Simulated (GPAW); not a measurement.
Computed results, one entry a study.

Core-hole calculation of the Si K edge in diamond-type (Si)₁₋ₓ(Ge)ₓ at x = 0.75. The cell holds 16 atoms: 4 Si and 12 Ge. Cell: a = 7.921 Å, b = 7.921 Å, c = 7.921 Å, α = 60.0°, β = 60.0°, γ = 60.0°. 16-atom diamond-type cell, 12 of 16 Si sites taken by Ge at random, lattice constants typed for the ends and interpolated (Vegard), atoms relaxed. The calculation used X-ray absorption from dipole matrix elements to empty bands, plane-wave PAW PBE (and 2 further levels or steps) in GPAW 26.7.0, with absorber element Si, edge K, core hole XCH, cutoff 400 eV, 3×3×3 k-mesh, smearing width 0.1 eV, charge keyword -1 e, hole distance 7.921 Å, k mesh spectrum 4×4×4, empty bands 180, core width tabulated 0.48 eV in one of its runs. The absorber and edge are Si K, atom 2 of the ground-state input (counted from 1), the surroundings are 1 Si at 2.37 Å, 2 Ge at 2.40 Å and 1 Ge at 2.42 Å (tetrahedral) and the highest intensity below 16 eV is 3.2 eV above the zero, height 2.05. The photon energy of the zero, with the added terms is 1836.8 eV (raw 1851.7 eV; uncertain by a few eV). It took 6 runs, 28 min in all on 4 MPI ranks of Arm Neoverse N1, shared host (the runs of this entry). The Si K edge of atom 2, with 1 Si at 2.37 Å, 2 Ge at 2.40 Å and 1 Ge at 2.42 Å (tetrahedral), has its highest intensity of the first 16 eV at 3.2 eV above the zero, near 1840 eV in photon energy (uncertain by a few eV), 2.0 times the mean level of the first 20 eV (Gaussian full width 0.9 eV up to 4 eV, rising linearly to 3.5 eV at 25 eV). The cell shows no gap over 0.35 eV; the host's own band filling, the defect's levels or the functional may be the cause. The mesh is coarse (0.24 Å⁻¹ between points), so small maxima may be mesh ripples.

[Hosts, paths, dates, database ids (printed as entryN), source tags and the programs' standing remarks are cut or masked in the printed files.]

[Lists of maxima count a maximum above −3 eV only where it reaches 4 % of the highest in the window and stands out from its surroundings by 2 % of it (1.5 % where it reaches 55 %); shoulders and weaker maxima are passed over, and of the rest the first, up to two pre-edge ones and the few strongest are named.]
